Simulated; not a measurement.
Te2Pd (1T monolayer), computed twice by G0W0.

The cell holds 3 atoms: 1 Pd and 2 Te. Cell: a = 3.971 Å, b = 3.971 Å, c = 28.600 Å, α = 90.0°, β = 90.0°, γ = 120.0°. Vacuum lies along c.

```xyz
3
Lattice="3.9710 0.0000 0.0000 -1.9855 3.4390 0.0000 0.0000 0.0000 28.6000" Properties=species:S:1:pos:R:3
Pd    0.0000    0.0000   14.3000
Te    0.0000    2.2927   15.6605
Te    1.9855    1.1463   12.9395
```

The structure was relaxed with PBEsol. The runs that relaxed it are not among those shown. Spin-orbit coupling is left out unless a run names it. PAW set soft_2, made with PBE.

The first (start PBEsol, 3×3×1 mesh, 241 empty bands, screening to 42 eV; 4 threads of Arm Neoverse V1, shared host) gave, on its mesh: starting gap 0.54 eV, G0W0 gap 1.14 eV, mean of 1 + 4πα/V (set by the cell height) 2.82, 14 s.

**Question.** The second changes mesh from 3×3×1 to 9×9×1. What does it give?

It gave: starting gap 0.23 eV, G0W0 gap 0.55 eV, mean of 1 + 4πα/V (set by the cell height) 7.39, 3.5 min. The G0W0 gap moves by −0.59 eV, −0.31 eV from the start and −0.28 eV from the correction. Σc changes by −0.30 eV at the valence top and +0.55 eV at the conduction bottom, and Σx − Vxc between them by −1.13 eV.

Limits: not at the basis limit; model gap, bands may invert with spin-orbit coupling; coarse mesh for a sheet; no spin polarisation; d states lean on the start; no spin-orbit coupling.

[Paths, hosts, dates, memory and timing lines, banners, echoed tables and standing remarks are left out of the program output.]

[Logs are printed without paths, hosts, clocks, repeated set-up lines and the standing remarks that a program may print on its own settings, such as how far it seeks lower states.]

[Runs of the session that timed out or met a known fault of the program may be left out.]

[Cells called generated may have been cut or substituted from an entry of the Crystallography Open Database or the Materials Project.]

[Hosts, paths, dates, database ids (printed as entryN), source tags and the programs' standing remarks are cut or masked in the printed files.]
